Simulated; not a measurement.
# SnGe (honeycomb monolayer): the gap up the ladder of methods

Aim: the gap of SnGe (honeycomb monolayer) at several levels of theory on one structure, with the time that each takes.

Method: density functionals, hybrids and G0W0, plane waves, PAW.

Report form: the programs' logs are mostly left out.

In doubt: masses and optical values from hybrid runs of this build are listed as unsure (step 8), which bears on the screening that GW takes from such a start.

### 1. The starting structure

The cell holds 2 atoms: 1 Sn and 1 Ge. Cell: a = 4.302 Å, b = 4.302 Å, c = 24.700 Å, α = 90.0°, β = 90.0°, γ = 120.0°. Vacuum lies along c.

The structure was relaxed with PBEsol. The runs that relaxed it are not among those shown. The Coulomb interaction is cut off across the vacuum.

### 2. PBEsol on the 6×6×1 mesh

Levels along a band path, at the cheap level, show where the edges lie and whether the meshes to come will hold them.

This step: DFT, PBEsol, plane waves, PAW; PAW set soft_1.

Contents of input.yaml:

```yaml
crystal:
  lattice:
    - [4.3015682182, 0.0, 0.0]
    - [-2.1507841091, 3.725267353, 0.0]
    - [0.0, 0.0, 24.7]
  atoms:
    - { symbol: Sn, position: [0.3333333333, 0.6666666667, 0.484847451] }
    - { symbol: Ge, position: [0.6666666667, 0.3333333333, 0.515152549] }
  periodic: [true, true, false]
kpoints:
  mp_grid: { grid: [6, 6, 1] }
  band_path:
    path:
      - [0, 0, 0]
      - [0.5, 0, 0]
      - [0.3333333333333, 0.3333333333333, 0]
      - [0, 0, 0]
    npoints: 10
hamiltonian:
  xc: pbesol
  pseudopotentials: { kind: paw, paw: { folder: soft_1 }, xc_functional: pbe }
scf:
  occupations: { method: fermi_dirac, width: 0.02 }
  n_extra_bands: 4
output:
  eigenvalues: true
  write_density: true
  write_potential: true
  elf: true
  volumetric_format: npy
```

Run with:

```
$ dft run input.yaml --threads 8 --pin off --max-ram 17510MiB --backend cpu --events-out ev --progress --plain --runs-dir out
```

It took 2.4 s on 8 threads of Arm Neoverse V2, shared host; peak memory 0.64 GiB.

This step gave:

```
filled bands                    : 14
gap                             : 0.1982 eV
valence top at                  : K
conduction bottom at            : K
least direct gap                : 0.1982 eV
cell height                     : 24.7 Å
thickness between outer atoms   : 0.7485 Å
ionisation potential (top face) : 4.649 eV
electron affinity (top face)    : 4.451 eV
```

The gap is direct, at (0.333, 0.333, 0.000).

### 3. PBEsol+SOC on the 6×6×1 mesh

Spin-orbit coupling can split or shift the edges; a non-collinear run measures by how much.

This step: DFT, PBEsol with spin-orbit coupling, plane waves, PAW; PAW set soft_1.

input.yaml: that of step 2 with these lines changed.

```diff
@@ -20,6 +20,9 @@
   xc: pbesol
-  pseudopotentials: { kind: paw, paw: { folder: soft_1 }, xc_functional: pbe }
+  pseudopotentials: { kind: paw_fr, paw: { folder: soft_1 }, xc_functional: pbe }
 scf:
   occupations: { method: fermi_dirac, width: 0.02 }
-  n_extra_bands: 4
+  n_extra_bands: 8
+magnetization:
+  noncollinear: true
+  spin_orbit: true
 output:
```

The job ended after 12 s (8 threads; peak memory 1.7 GiB; 88 s of CPU time).

Numbers from this step:

```
filled bands                    : 28
gap                             : 0.1656 eV
valence top at                  : K
conduction bottom at            : K
least direct gap                : 0.1656 eV
cell height                     : 24.7 Å
thickness between outer atoms   : 0.7485 Å
ionisation potential (top face) : 4.620 eV
electron affinity (top face)    : 4.455 eV
```

The gap stands −0.03 eV against PBEsol.

### 4. r2SCAN on the 6×6×1 mesh

r2SCAN sits between gradient functionals and hybrids in what it does to gaps, at little more than semilocal cost.

This step: DFT, r2SCAN, plane waves, PAW; PAW set soft_1.

Contents of input.yaml:

```yaml
crystal:
  lattice:
    - [4.3015682182, 0.0, 0.0]
    - [-2.1507841091, 3.725267353, 0.0]
    - [0.0, 0.0, 24.7]
  atoms:
    - { symbol: Sn, position: [0.3333333333, 0.6666666667, 0.484847451] }
    - { symbol: Ge, position: [0.6666666667, 0.3333333333, 0.515152549] }
  periodic: [true, true, false]
kpoints:
  mp_grid: { grid: [6, 6, 1] }
  band_path:
    path: [[0.0, 0.0, 0.0], [0.5, 0.0, 0.0], [0.3333333333, 0.3333333333, 0.0]]
    npoints: 1
hamiltonian:
  xc: r2scan
  pseudopotentials: { kind: paw, paw: { folder: soft_1 } }
scf:
  occupations: { method: fixed }
  n_extra_bands: 4
output:
  eigenvalues: true
```

Wall time 3.3 s (8 threads); peak memory 1.3 GiB.

Numbers from this step:

| Item | Value |
| --- | --- |
| gap | 0.2456 eV |
| valence top at | K |
| conduction bottom at | K |
| least direct gap | 0.2456 eV |
| ionisation potential (top face) | 4.767 eV |
| electron affinity (top face) | 4.522 eV |

The gap stands +0.05 eV against PBEsol.

### 5. HSE06 on the 3×3×1 mesh

HSE06 mixes in a quarter of exact exchange at short range. Exchange couples all pairs of k points, which makes a full band path dear, so levels are read on the mesh and at chosen points.

This step: DFT, HSE06, plane waves, PAW; PAW set soft_1.

input.yaml: that of step 4 with these lines changed.

```diff
@@ -10,3 +10,3 @@
 kpoints:
-  mp_grid: { grid: [6, 6, 1] }
+  mp_grid: { grid: [3, 3, 1] }
   band_path:
@@ -15,3 +15,3 @@
 hamiltonian:
-  xc: r2scan
+  xc: hse06
   pseudopotentials: { kind: paw, paw: { folder: soft_1 } }
@@ -20,2 +20,3 @@
   n_extra_bands: 4
+  convergence: { dr2_threshold: 1.0e-10 }
 output:
```

Elapsed: 14 s, on 8 threads; peak memory 0.98 GiB; 75 s of CPU time.

Numbers from this step:

| Quantity | Value |
| --- | --- |
| gap | 0.3516 eV |
| valence top at | K |
| conduction bottom at | K |
| least direct gap | 0.3516 eV |
| ionisation potential (top face) | 4.788 eV |
| electron affinity (top face) | 4.437 eV |

The gap stands +0.15 eV against PBEsol.

### 6. PBE0 on the 3×3×1 mesh

PBE0 keeps its quarter of exact exchange at all distances, which suits crystals with ε∞ near 4 best.

This step: DFT, PBE0, plane waves, PAW; PAW set soft_1.

input.yaml: that of step 5 with these lines changed.

```diff
@@ -15,3 +15,3 @@
 hamiltonian:
-  xc: hse06
+  xc: pbe0
   pseudopotentials: { kind: paw, paw: { folder: soft_1 } }
@@ -20,4 +20,7 @@
   n_extra_bands: 4
-  convergence: { dr2_threshold: 1.0e-10 }
 output:
   eigenvalues: true
+  write_density: true
+  write_potential: true
+  elf: true
+  volumetric_format: npy
```

Elapsed: 14 s, on 8 threads; peak memory 0.98 GiB; 78 s of CPU time.

Numbers from this step:

```
gap                             : 0.9724 eV
valence top at                  : K
conduction bottom at            : K
least direct gap                : 0.9724 eV
ionisation potential (top face) : 5.111 eV
electron affinity (top face)    : 4.139 eV
```

The gap stands +0.77 eV against PBEsol.

### 7. G0W0@PBEsol, 6×6×1 mesh, 767 empty bands, screening to 90 eV, PAW set soft_1 files

G0W0 replaces the xc potential by the self-energy, built once from these orbitals. Only a window of levels is corrected, while the sums run over the empty bands that the input names. This step takes PAW set soft_1 files.

This step: G0W0 on PBEsol, plane waves, PAW; PAW set soft_1.

Contents of input.yaml:

```yaml
crystal:
  lattice:
    - [4.3015682182, 0.0, 0.0]
    - [-2.1507841091, 3.725267353, 0.0]
    - [0.0, 0.0, 24.7]
  atoms:
    - { symbol: Sn, position: [0.3333333333, 0.6666666667, 0.484847451] }
    - { symbol: Ge, position: [0.6666666667, 0.3333333333, 0.515152549] }
  periodic: [true, true, false]
kpoints:
  mp_grid: { grid: [6, 6, 1] }
hamiltonian:
  xc: pbesol
  pseudopotentials: { kind: paw, paw: { folder: soft_1 }, xc_functional: pbe }
scf:
  occupations: { method: fixed }
  convergence: { dr2_threshold: 1.0e-10 }
gw:
  n_empty_bands: 767
  ecut_chi: 90.0
  qp_bands: [v2, c2]
  qp_kpoints: band_edges
  screening: { model: contour_deformation }
```

The job ended after 6.4 min (8 threads; peak memory 14 GiB; 50 min of CPU time).

Numbers from this step:

| Property | Result |
| --- | --- |
| bands summed | 781 |
| plane waves in the screening matrix | 777 |
| G0W0 gap on the mesh | 0.2376 eV |
| k of the valence top | 0.3333, 0.3333, 0 |
| k of the conduction bottom | 0.3333, 0.3333, 0 |
| starting gap on the mesh | 0.1975 eV |
| least direct G0W0 gap on the computed points | 0.2376 eV |

The gap on the mesh goes from 0.20 eV to 0.24 eV, a correction of +0.04 eV. The program marks an edge row as in doubt. Between the two edge states, bare exchange in place of the xc potential would open the gap by 2.48 eV, and correlation takes back 2.44 eV.

### 8. G0W0@HSE06, 6×6×1 mesh, 356 empty bands, screening to 54 eV, PAW set soft_1 files

The same correction from a different start measures what one shot leaves open. Bands and cutoff are not those of the step before, so part of the change comes from them.

This step: G0W0 on HSE06, plane waves, PAW; PAW set soft_1.

input.yaml, the sections that differ from step 7:

```yaml
hamiltonian:
  xc: hse06
  pseudopotentials: { kind: paw, paw: { folder: soft_1 } }
scf:
  occupations: { method: fixed }
gw:
  n_empty_bands: 356
  ecut_chi: 54.0
  qp_bands: [v2, c2]
  qp_kpoints: band_edges
  screening: { model: contour_deformation }
# crystal, kpoints: as in step 7
```

The job ended after 3.8 min (8 threads; peak memory 5.5 GiB; 28 min of CPU time).

This step gave:

```yaml
bands_summed: 370
plane_waves_in_the_screening_matrix: 383
g0w0_gap_on_the_mesh: 0.3364 eV
k_of_the_valence_top: 0.3333, 0.3333, 0
k_of_the_conduction_bottom: 0.3333, 0.3333, 0
starting_gap_on_the_mesh: 0.3368 eV
least_direct_g0w0_gap_on_the_computed_points: 0.3364 eV
```

Against the run with 6×6×1 mesh, 767 empty bands, screening to 90 eV, PAW set soft_1 files on PBEsol, the gap moves by +0.10 eV, while the start moved by +0.14 eV.

### 9. All levels together

Times are wall times on 8 threads of Arm Neoverse V2, shared host, good to a factor of about two. G0W0 rows are gaps on the mesh, lowered by the amount that the mesh misses the start's edges, a rough step that assumes the same correction there, and left as they are where G0W0 moved an edge. Each GW time includes its own self-consistent start, and the row with a band path holds that path's cost.

```tsv
level	mesh	empty bands, cutoff	gap (eV)	least direct gap (eV)	time
PBEsol	6×6×1	-	0.20	0.20	2.4 s
PBEsol+SOC	6×6×1	-	0.17	0.17	12 s
r2SCAN	6×6×1	-	0.25	0.25	3.3 s
HSE06	3×3×1	-	0.35	0.35	14 s
PBE0	3×3×1	-	0.97	0.97	14 s
G0W0@PBEsol	6×6×1	767, 90 eV	0.24	-	6.4 min
G0W0@HSE06	6×6×1	356, 54 eV	0.34	-	3.8 min
```

### 10. What came out

```
PBEsol           : 0.20 eV
PBEsol+SOC       : 0.17 eV
r2SCAN           : 0.25 eV
HSE06            : 0.35 eV
PBE0             : 0.97 eV
G0W0@PBEsol      : 0.24 eV (781 bands)
G0W0@HSE06       : 0.34 eV (370 bands)
how G0W0 is read : gap on the mesh, lowered by the amount that the mesh misses the start's edges, a rough step that assumes the same correction there
known limits     : not at the basis limit; coarse mesh for a sheet; no spin-orbit coupling
```

What this shows: The lowest rung within 0.25 eV of G0W0@PBEsol is PBEsol (0.20 eV). Of the functionals, r2SCAN lies nearest G0W0@PBEsol (+0.01 eV), at 0.0086 times its time. The G0W0 values span 0.10 eV over their starting points, which themselves span 0.14 eV; the highest and lowest are at different counts of bands, so the spread is not like for like. PBE0 lies 0.62 eV above HSE06, from the long-range exchange that HSE06 screens away. Spin-orbit coupling changes the PBEsol gap by −0.03 eV; only rows marked SOC hold it. The G0W0 rows differ in bands and cutoff, so their differences hold a basis part of either sign. Bands and cutoff are finite, so the gap is not at the basis limit. The miss can reach some tenths of an eV and take either sign; the mesh is an error of its own. The mesh in the plane is coarse for a sheet; gap and any exciton binding can still move on denser ones. The program marks a band-edge row as in doubt, so the gap is less sure than its digits.

[Paths, hosts, dates, memory and timing lines, banners, echoed tables and standing remarks are left out of the program output.]

[Logs are printed without paths, hosts, clocks, repeated set-up lines and the standing remarks that a program may print on its own settings, such as how far it seeks lower states.]

[Runs of the session that timed out or met a known fault of the program may be left out.]

[Cells called generated may have been cut or substituted from an entry of the Crystallography Open Database or the Materials Project.]

[Hosts, paths, dates, database ids (printed as entryN), source tags and the programs' standing remarks are cut or masked in the printed files.]
